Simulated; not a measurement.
**The perfect armchair germanene nanoribbon (N = 7, H edges)**

Aim: is the armchair germanene nanoribbon (N = 7, H edges) a metal or a semiconductor?

Calculated with an electronic-structure code; DFT PBE, plane waves, PAW; relaxation of a wire's period, in the first sound run; inputs show where later runs differ.

### 1. The starting structure

The cell holds 18 atoms: 14 Ge and 4 H. Cell: a = 21.878 Å, b = 7.670 Å, c = 7.080 Å, α = 90.0°, β = 90.0°, γ = 90.0°. Vacuum lies along a and b. The structure's axis is c.

### 2. Relaxation of atoms and period

Band widths follow the bond lengths, so the wire is relaxed first. The atoms and the third cell vector are free; the box across stays fixed as vacuum. A Fermi-Dirac smearing is set since the result may be a metal. The pressure printed is a third of the stress's trace over the whole box, vacuum included; only the stress along the axis is relaxed.

Input file input.yaml:

```yaml
crystal:
  lattice:
    - [21.878, 0.0, 0.0]
    - [0.0, 7.67, 0.0]
    - [0.0, 0.0, 7.08]
  atoms:
    - { symbol: Ge, position: [0.219750359, 0.543676662, 0.0] }
    - { symbol: Ge, position: [0.406588274, 0.543676662, 0.0] }
    - { symbol: Ge, position: [0.593426189, 0.543676662, 0.0] }
    - { symbol: Ge, position: [0.780264104, 0.543676662, 0.0] }
    - { symbol: Ge, position: [0.219750359, 0.456323338, 0.333333333] }
    - { symbol: Ge, position: [0.406588274, 0.456323338, 0.333333333] }
    - { symbol: Ge, position: [0.593426189, 0.456323338, 0.333333333] }
    - { symbol: Ge, position: [0.780264104, 0.456323338, 0.333333333] }
    - { symbol: H, position: [0.15997806, 0.456323338, 0.439971751] }
    - { symbol: H, position: [0.840036404, 0.456323338, 0.439971751] }
    - { symbol: Ge, position: [0.313169317, 0.543676662, 0.5] }
    - { symbol: Ge, position: [0.500007232, 0.543676662, 0.5] }
    - { symbol: Ge, position: [0.686845147, 0.543676662, 0.5] }
    - { symbol: Ge, position: [0.313169317, 0.456323338, 0.833333333] }
    - { symbol: Ge, position: [0.500007232, 0.456323338, 0.833333333] }
    - { symbol: Ge, position: [0.686845147, 0.456323338, 0.833333333] }
    - { symbol: H, position: [0.15997806, 0.543676662, 0.893361582] }
    - { symbol: H, position: [0.840036404, 0.543676662, 0.893361582] }
kpoints:
  mp_grid: { grid: [1, 1, 12] }
scf:
  occupations: { method: fermi_dirac, width: 0.05 }
hamiltonian:
  xc: pbe
relax:
  cell: { fix: [a, b, alpha, beta, gamma] }
  max_steps: 45
  f_tol: 0.03
```

Launch:

```
dft run input.yaml --threads 4 --pin off --max-ram 16384MiB --backend cpu --events-out ev --progress --plain --runs-dir out
```

Numbers of over 12 decimals in the logs are rounded to 6 here.

The program printed:

```text
Engine: dft, aarch64-unknown-linux-gnu
Pseudopotentials: kind: paw
Pseudopotential: Ge, paw, valence charge 14, recommended cutoff 420 eV (normal), Ge.paw
Pseudopotential: H, paw, valence charge 1, recommended cutoff 420 eV (normal), H.paw
Functional definition: PBE
  parameter kappa = 0.804
  parameter beta = 0.066725
  exchange = pbe_x(kappa = kappa, mu = beta*pi^2/3)
  correlation = pbe_c(beta = beta)
Crystal: 18 atoms, lattice volume = 1188.054 Å³
Basis set: ecut = 420 eV, 23239 PW (Γ), exchange–correlation on 300×108×96 points (8 copies of the dense FFT grid, shifted against one another)
Bands: 120, of which v1, the nominal top of the filled ones, is band 100 counted from 1 (99 counted from 0)
Symmetry: 4 space group operations
Space group: P2/m (ITA 10), of the structure as read, at distance tolerance 1.1e-4 Å
k-points: 7 of 12
Non-local potential: Ge, projectors of the file, l = 0: 2, l = 1: 2, l = 2: 3, l = 3: 1
Non-local potential: H, projectors of the file, l = 0: 2, l = 1: 1
PAW form: soft (Blöchl's): semilocal exchange-correlation on the pseudo side does not see the compensation charge
PAW one-centre angular grid: Ge, 590 points (default); XC on 64 Gauss nodes
PAW one-centre angular grid: H, 110 points (default); XC on 64 Gauss nodes
Initial density: superposition of atomic densities (neutral atoms: chi_scale 0, normalization atom), corrected by the library's trained network
Initial wavefunctions: pseudopotential atomic-orbital guess
Functional: x = pbe(κ = 0.804, μ = 0.219515), c = pbe(β = 0.066725)
SCF iter   1: F=—  HF=-60184.143893 eV  |F-HF|=—  |Δ(HF+E_count)|=         —  Δρ=1.64e-3  dr2=9.48e-2  ethr=1.77e-3  ⟨swp⟩=6.3  Hψ=3130  notcnv=0  defer=12
preconditioner: auto → Resta (q_TF=auto, 2.027 Å⁻¹)  ε∞=2.2  [insulator: Δε(μ)=0.473 eV  Ē_g=7.468 eV  σ=0.050 eV  W_gap=0.98  n_scr=174 (ndim 8)  ℏωp=8.3 eV  f_vac=0.601  D(μ)=0.09/eV (n_scr^D=0)  ε∞_Penn≈2.2  vacuum switching on, ρ_ref=4.0e-3 e/Å³]
SCF iter   2: F=—  HF=-60184.142740 eV  |F-HF|=—  |Δ(HF+E_count)|=   1.15e-3  Δρ=9.13e-4  dr2=6.55e-2  ethr=4.74e-5  ⟨swp⟩=3.0  Hψ=1747  notcnv=0  defer=59
SCF iter   3: F=—  HF=-60184.150966 eV  |F-HF|=—  |Δ(HF+E_count)|=   8.23e-3  Δρ=8.20e-4  dr2=8.12e-2  ethr=3.28e-5  ⟨swp⟩=2.1  Hψ=979  notcnv=0  defer=59
SCF iter   4: F=—  HF=-60184.150558 eV  |F-HF|=—  |Δ(HF+E_count)|=   4.08e-4  Δρ=2.44e-4  dr2=1.38e-3  ethr=3.28e-5  ⟨swp⟩=2.0  Hψ=945  notcnv=0  defer=59
SCF iter   5: F=—  HF=-60184.153392 eV  |F-HF|=—  |Δ(HF+E_count)|=   2.83e-3  Δρ=1.09e-4  dr2=2.15e-4  ethr=6.88e-7  ⟨swp⟩=3.0  Hψ=1654  notcnv=0  defer=59
SCF iter   6: F=—  HF=-60184.154272 eV  |F-HF|=—  |Δ(HF+E_count)|=   8.80e-4  Δρ=3.74e-5  dr2=1.90e-5  ethr=1.07e-7  ⟨swp⟩=2.0  Hψ=991  notcnv=0  defer=59
SCF iter   7: F=—  HF=-60184.154505 eV  |F-HF|=—  |Δ(HF+E_count)|=   2.33e-4  Δρ=9.93e-6  dr2=2.78e-6  ethr=9.49e-9  ⟨swp⟩=2.0  Hψ=1503  notcnv=0  defer=59
SCF iter   8: F=—  HF=-60184.154507 eV  |F-HF|=—  |Δ(HF+E_count)|=   1.71e-6  Δρ=4.06e-6  dr2=6.73e-7  ethr=1.39e-9  ⟨swp⟩=2.6  Hψ=1259  notcnv=0  defer=59
SCF iter   9: F=-60184.154507 eV  HF=-60184.154507 eV  |F-HF|=2.54e-7  |Δ(HF+E_count)|=   2.71e-7  Δρ=1.41e-6  dr2=2.52e-8  ethr=5.00e-11  ⟨swp⟩=2.9  Hψ=2777  notcnv=0
SCF 1 converged in 9 iterations: F = -60184.154507 eV  dr2 = 2.52e-8
  greatest PAW one-centre occupation: 0.998 electrons in one spin orbital (limit 2), on the Ge atom at site 7 (counted from 0), in its partial waves of l = 2
relax step   1: F+E_penalty+E_count = -60184.15450741 eV  Δ(F+E_penalty+E_count) = +0.000e0 eV  max|allowed force component| = 1.192e0 eV/Å  Δτ_max = 0.0000 Å  P = -0.397 GPa  Ω = 1188.054 Å³  fix = [a, b, alpha, beta, gamma]  reactions: a -0.541, b +0.292 GPa; alpha -0.125 GPa/rad  (9 SCF iters, dr2 threshold 1.00e-7 eV, accepted)
Crystal: 18 atoms, lattice volume = 1171.810 Å³
Basis set: ecut = 420 eV, 22891 PW (Γ), exchange–correlation on 300×108×96 points (8 copies of the dense FFT grid, shifted against one another)
Initial density: handed on by an earlier stage of this run
Initial wavefunctions: those handed on with the density
iter 1 solved again at ethr=2.03e-4 eV; its pass at ethr=3.10e-3 eV (dr2=4.06e-1 eV) is discarded
SCF iter   1: F=—  HF=-60184.654783 eV  |F-HF|=—  |Δ(HF+E_count)|=         —  Δρ=7.48e-3  dr2=4.12e-1  ethr=2.03e-4  ⟨swp⟩=5.7  Hψ=3794  notcnv=0  defer=3
preconditioner: auto → Resta (q_TF=auto, 2.032 Å⁻¹)  ε∞=2.2  [insulator: Δε(μ)=0.519 eV  Ē_g=7.612 eV  σ=0.050 eV  W_gap=0.99  n_scr=174 (ndim 8)  ℏωp=8.4 eV  f_vac=0.603  D(μ)=0.06/eV (n_scr^D=0)  ε∞_Penn≈2.2  vacuum switching on, ρ_ref=4.2e-3 e/Å³]
SCF iter   2: F=—  HF=-60184.605469 eV  |F-HF|=—  |Δ(HF+E_count)|=   4.93e-2  Δρ=3.79e-3  dr2=1.03e-1  ethr=2.03e-4  ⟨swp⟩=3.1  Hψ=1145  notcnv=0  defer=20
SCF iter   3: F=—  HF=-60184.606448 eV  |F-HF|=—  |Δ(HF+E_count)|=   9.79e-4  Δρ=7.85e-4  dr2=1.04e-1  ethr=5.15e-5  ⟨swp⟩=2.9  Hψ=1169  notcnv=0  defer=29
SCF iter   4: F=—  HF=-60184.595210 eV  |F-HF|=—  |Δ(HF+E_count)|=   1.12e-2  Δρ=3.37e-4  dr2=6.92e-3  ethr=5.15e-5  ⟨swp⟩=2.7  Hψ=1013  notcnv=0  defer=37
SCF iter   5: F=—  HF=-60184.595248 eV  |F-HF|=—  |Δ(HF+E_count)|=   3.89e-5  Δρ=1.14e-4  dr2=2.34e-4  ethr=3.46e-6  ⟨swp⟩=1.6  Hψ=922  notcnv=0  defer=37
SCF iter   6: F=—  HF=-60184.595472 eV  |F-HF|=—  |Δ(HF+E_count)|=   2.24e-4  Δρ=3.69e-5  dr2=3.72e-5  ethr=1.17e-7  ⟨swp⟩=2.0  Hψ=999  notcnv=0  defer=37
SCF iter   7: F=—  HF=-60184.595493 eV  |F-HF|=—  |Δ(HF+E_count)|=   2.14e-5  Δρ=1.34e-5  dr2=3.62e-6  ethr=1.86e-8  ⟨swp⟩=2.0  Hψ=1431  notcnv=0  defer=37
SCF iter   8: F=-60184.595496 eV  HF=-60184.595496 eV  |F-HF|=2.74e-7  |Δ(HF+E_count)|=   2.19e-6  Δρ=3.99e-6  dr2=3.30e-7  ethr=9.00e-10  ⟨swp⟩=4.0  Hψ=2440  notcnv=0
SCF 2 converged in 8 iterations: F = -60184.595496 eV  dr2 = 3.30e-7
  greatest PAW one-centre occupation: 0.998 electrons in one spin orbital (limit 2), on the Ge atom at site 4 (counted from 0), in its partial waves of l = 2
relax step   2: F+E_penalty+E_count = -60184.59549591 eV  Δ(F+E_penalty+E_count) = -4.410e-1 eV  max|allowed force component| = 2.153e-1 eV/Å  Δτ_max = 0.1939 Å  P = +0.088 GPa  Ω = 1171.810 Å³  energy of the carried Pulay correction = +1.419e-3 eV  fix = [a, b, alpha, beta, gamma]  reactions: a -0.036, b +0.200 GPa; alpha +0.033 GPa/rad  (8 SCF iters, dr2 threshold 1.80e-6 eV, accepted)
Crystal: 18 atoms, lattice volume = 1175.548 Å³
Basis set: ecut = 420 eV, 23003 PW (Γ), exchange–correlation on 300×108×96 points (8 copies of the dense FFT grid, shifted against one another)
[...]
relax step   4: F+E_penalty+E_count = -60184.66421168 eV  Δ(F+E_penalty+E_count) = -1.600e-2 eV  max|allowed force component| = 4.446e-2 eV/Å  Δτ_max = 0.1059 Å  P = +0.081 GPa  Ω = 1176.050 Å³  energy of the carried Pulay correction = +1.047e-3 eV  fix = [a, b, alpha, beta, gamma]  reactions: a +0.006, b +0.277 GPa; alpha +0.002 GPa/rad  (8 SCF iters, dr2 threshold 8.74e-7 eV, accepted)
[...]
relax step   5: F+E_penalty+E_count = -60184.66553440 eV  Δ(F+E_penalty+E_count) = -1.323e-3 eV  max|allowed force component| = 3.318e-2 eV/Å  Δτ_max = 0.0225 Å  P = +0.089 GPa  Ω = 1174.951 Å³  energy of the carried Pulay correction = +1.143e-3 eV  fix = [a, b, alpha, beta, gamma]  reactions: a -0.017, b +0.289 GPa; alpha -0.015 GPa/rad  (7 SCF iters, dr2 threshold 1.24e-7 eV, accepted)
[...]
relax step   6: F+E_penalty+E_count = -60184.66650702 eV  Δ(F+E_penalty+E_count) = -9.726e-4 eV  max|allowed force component| = 1.473e-2 eV/Å  Δτ_max = 0.0208 Å  P = +0.099 GPa  Ω = 1174.759 Å³  energy of the carried Pulay correction = +1.160e-3 eV  fix = [a, b, alpha, beta, gamma]  reactions: a +0.010, b +0.289 GPa; alpha -0.006 GPa/rad  (7 SCF iters, dr2 threshold 6.88e-8 eV, accepted)
Initial wavefunctions: pseudopotential atomic-orbital guess (no wavefunctions were taken with the density)
iter 1 solved again at ethr=2.39e-7 eV; its pass at ethr=3.10e-3 eV (dr2=4.78e-4 eV) is discarded
SCF iter   1: F=—  HF=-60184.665453 eV  |F-HF|=—  |Δ(HF+E_count)|=         —  Δρ=9.42e-6  dr2=1.92e-7  ethr=2.39e-7  ⟨swp⟩=3.9  Hψ=5154  notcnv=0
eigensolver tolerance schedule: the retry pair's looser diagonalisation over-reported the residual by 2489.03 of it (diagonalisation noise at 0.24 of the residual, at the tolerance the schedule requests for it); recorded, not acted on — ethr = c·dr2/N_el stays at c = 1.0e-1
preconditioner: auto → Resta (q_TF=auto, 2.031 Å⁻¹)  ε∞=1.5  [insulator: Δε(μ)=0.521 eV  Ē_g=21.202 eV  σ=0.050 eV  W_gap=0.99  n_scr=174 (ndim 8)  ℏωp=15.3 eV  f_vac=0.605  D(μ)=0.06/eV (n_scr^D=0)  ε∞_Penn≈1.5  vacuum switching on, ρ_ref=3.3e-2 e/Å³]
SCF iter   2: F=—  HF=-60184.665422 eV  |F-HF|=—  |Δ(HF+E_count)|=   3.15e-5  Δρ=4.76e-6  dr2=7.06e-8  ethr=9.60e-11  ⟨swp⟩=3.0  Hψ=2166  notcnv=0
SCF iter   3: F=—  HF=-60184.665422 eV  |F-HF|=—  |Δ(HF+E_count)|=   2.80e-7  Δρ=2.40e-6  dr2=5.63e-7  ethr=3.53e-11  ⟨swp⟩=2.4  Hψ=1548  notcnv=0  recentre
SCF iter   4: F=—  HF=-60184.665422 eV  |F-HF|=—  |Δ(HF+E_count)|=   4.23e-8  Δρ=1.17e-6  dr2=9.83e-8  ethr=3.53e-11  ⟨swp⟩=2.1  Hψ=982  notcnv=0
SCF iter   5: F=—  HF=-60184.665422 eV  |F-HF|=—  |Δ(HF+E_count)|=   1.08e-8  Δρ=6.17e-7  dr2=1.45e-9  ethr=3.53e-11  ⟨swp⟩=2.0  Hψ=909  notcnv=0
SCF iter   6: F=—  HF=-60184.665422 eV  |F-HF|=—  |Δ(HF+E_count)|=   2.07e-9  Δρ=1.83e-7  dr2=3.00e-10  ethr=1.00e-12  ⟨swp⟩=2.0  Hψ=1540  notcnv=0
SCF iter   7: F=-60184.665422 eV  HF=-60184.665422 eV  |F-HF|=7.28e-11  |Δ(HF+E_count)|=  7.28e-11  Δρ=5.01e-8  dr2=1.99e-11  ethr=1.00e-12  ⟨swp⟩=4.0  Hψ=2454  notcnv=0
SCF 7 converged in 7 iterations: F = -60184.665422 eV  dr2 = 1.99e-11
relax step   7: F+E_penalty+E_count = -60184.66542188 eV  Δ(F+E_penalty+E_count) = +1.085e-3 eV  max|allowed force component| = 1.483e-2 eV/Å  Δτ_max = 0.0000 Å  P = +0.098 GPa  Ω = 1174.759 Å³  fix = [a, b, alpha, beta, gamma]  reactions: a +0.009, b +0.289 GPa; alpha -0.006 GPa/rad  stress off target by 2.63e-3 GPa on what of the cell is left free  SCF on the basis re-selected at this cell (its energy is not comparable with the rows above)  (7 SCF iters)
basis re-selected at this cell: Δ(F+E_penalty+E_count) = +1.085e-3 eV, ΔP = -0.001 GPa vs the last step (what re-selecting the basis moved, of the pressure what is left beyond the Pulay correction that the steps carried, after the strain that the cell walked since its last selection, with what the two solves' SCF thresholds leave and, on support functions, any second-order correction that the steps lacked; it is no m [...]
SCF converged after 7 iterations
Free energy (F): -60184.665422 eV
Harris-Foulkes:  -60184.665422 eV  (|F-HF|=7.28e-11)
Internal energy: -60184.664427 eV  (E = F + TS)
E sigma→0 (E₀):  -60184.664924 eV
Entropy (-TS):   -0.000995 eV (-0.055 meV/atom)
Fermi energy:    -0.933431 eV
--- Per-component energies (eV) ---
  E_band       = -3892.373616
  E_kinetic    = 1593.522140
  E_local      = -86343.717548  (includes V_loc(G=0)·N_el)
  E_nonlocal   = 5850.214291
  E_hartree    = 40146.544437
  E_xc         = -1080.582315
  E_vxc        = -931.375624  (∫ρ·V_xc dr)
  E_paw        = -28263.833340  (= ΣΔE_a)
  E_vpaw       = -4354.104463  (= ΣTr[D̂ρ^β])
  E_aug_tail   = -0.000496  (compensation charges beyond the density's cutoff)
  E_ewald      = 7913.188402
  E_smearing   = -0.000995  (= −TS)
  E_closure    = 0.000000  (closes the sum)
  Σ components = -60184.665422   (vs F -60184.665422, Δ=0.00e0)
--- Forces (eV/Å), atoms counted from 1 ---
  atom   1  Ge     0.01482635    -0.00405898     0.01233424
  atom   2  Ge    -0.00005867     0.01237422    -0.00009053
  atom   3  Ge     0.00005867     0.01237422    -0.00009053
  atom   4  Ge    -0.01482635    -0.00405898     0.01233424
  atom   5  Ge     0.01482635     0.00405898    -0.01233424
  atom   6  Ge    -0.00005867    -0.01237422     0.00009053
  atom   7  Ge     0.00005867    -0.01237422     0.00009053
  atom   8  Ge    -0.01482635     0.00405898    -0.01233424
  atom   9  H     -0.01232535     0.00457184     0.00538708
  atom  10  H      0.01232535     0.00457184     0.00538708
  atom  11  Ge    -0.00337987     0.00769439    -0.00142219
  atom  12  Ge     0.00000000     0.00524505     0.00190980
  atom  13  Ge     0.00337987     0.00769439    -0.00142219
  atom  14  Ge    -0.00337987    -0.00769439     0.00142219
  atom  15  Ge     0.00000000    -0.00524505    -0.00190980
  atom  16  Ge     0.00337987    -0.00769439     0.00142219
  atom  17  H     -0.01232535    -0.00457184    -0.00538708
  atom  18  H      0.01232535    -0.00457184    -0.00538708
  max |Σ_I F_I| component: 3.47e-18 eV/Å
--- Stress (GPa, compression-positive) ---
        0.008707       0.000000       0.000000
        0.000000       0.289165       0.006300
        0.000000       0.006300      -0.002630
  P = ⅓ Tr σ = 0.0984 GPa (0.984 kbar)
--- Relaxed structure (6 steps of the walk, 6 accepted, 1 SCFs on fresh bases) ---
  F+E_penalty+E_count = -60184.66542188 eV   max|allowed force component| = 1.483e-2 eV/Å   (the final SCF, on the basis selected at the relaxed cell)
  cell:  # Å, volume = 1174.7586 Å³
    - [21.878, 0.0, 0.0]
    - [0.0, 7.67, 0]
    - [0.0, 0, 7.000768]
  atoms:
    - { symbol: Ge, position: [0.225973, 0.546348, 0.00579462] }
    - { symbol: Ge, position: [0.407606, 0.541870, -0.000845823] }
    - { symbol: Ge, position: [0.592394, 0.541870, -0.000845823] }
    - { symbol: Ge, position: [0.774027, 0.546348, 0.00579462] }
    - { symbol: Ge, position: [0.225973, 0.453652, 0.327539] }
    - { symbol: Ge, position: [0.407606, 0.458130, 0.334179] }
    - { symbol: Ge, position: [0.592394, 0.458130, 0.334179] }
    - { symbol: Ge, position: [0.774027, 0.453652, 0.327539] }
    - { symbol: H, position: [0.166018, 0.503751, 0.435619] }
    - { symbol: H, position: [0.833982, 0.503751, 0.435619] }
    - { symbol: Ge, position: [0.315565, 0.545139, 0.499967] }
    - { symbol: Ge, position: [0.500000, 0.546372, 0.501307] }
    - { symbol: Ge, position: [0.684435, 0.545139, 0.499967] }
    - { symbol: Ge, position: [0.315565, 0.454861, 0.833366] }
    - { symbol: Ge, position: [0.500000, 0.453628, 0.832026] }
    - { symbol: Ge, position: [0.684435, 0.454861, 0.833366] }
    - { symbol: H, position: [0.166018, 0.496249, 0.897714] }
    - { symbol: H, position: [0.833982, 0.496249, 0.897714] }
```

It took 1.9 min on 4 threads of Arm Neoverse V1, shared host; peak memory 3.2 GiB; 7.6 min of CPU time.

Relaxation path:

| step | energy less that of the first step (eV) | largest force component (eV/Å) | pressure (GPa) | volume (Å³) |
| --- | --- | --- | --- | --- |
| 1 | 0.0000 | 1.1924 | -0.40 | 1188.05 |
| 2 | -0.4410 | 0.2153 | 0.09 | 1171.81 |
| 3 | -0.4937 | 0.1183 | 0.07 | 1175.55 |
| 4 | -0.5097 | 0.0445 | 0.08 | 1176.05 |
| 5 | -0.5110 | 0.0332 | 0.09 | 1174.95 |
| 6 | -0.5120 | 0.0147 | 0.10 | 1174.76 |
| 7* | -0.5109 | 0.0148 | 0.10 | 1174.76 |

Relaxation steps marked * repeat the geometry before them on a plane-wave basis chosen anew for their cell, so energy and pressure can jump there.

The run keeps the 4 symmetry operations that it works with, so distortions that break them were not tested.

| cell as run | before | after | change |
| --- | --- | --- | --- |
| c (Å) | 7.080 | 7.001 | -1.1 % |

The atoms that moved most (Å, along periodic axes as changes of fractional coordinates times the final cell, across vacuum about the mean position):

| atom | dx | dy | dz | length |
| --- | --- | --- | --- | --- |
| H18 | -0.132 | -0.364 | 0.030 | 0.388 |
| H10 | -0.132 | 0.364 | -0.030 | 0.388 |
| H17 | 0.132 | -0.364 | 0.030 | 0.388 |
| H9 | 0.132 | 0.364 | -0.030 | 0.388 |
| Ge5 | 0.136 | -0.020 | -0.041 | 0.144 |
| Ge1 | 0.136 | 0.020 | 0.041 | 0.144 |
| Ge8 | -0.136 | -0.020 | -0.041 | 0.144 |
| Ge4 | -0.136 | 0.020 | 0.041 | 0.144 |

Numbers from this step:

```
energy at zero smearing    : -60184.6649 eV
cell length along the wire : 7.001 Å
```

The cell's length comes to 7.001 Å with spin left out.

(Continued in part 2 of 3.)

[Logs are printed without paths, hosts, clocks, repeated set-up lines and the standing remarks that a program may print on its own settings, such as how far it seeks lower states.]

[Hosts, paths, dates, database ids (printed as entryN), source tags and the programs' standing remarks are cut or masked in the printed files.]
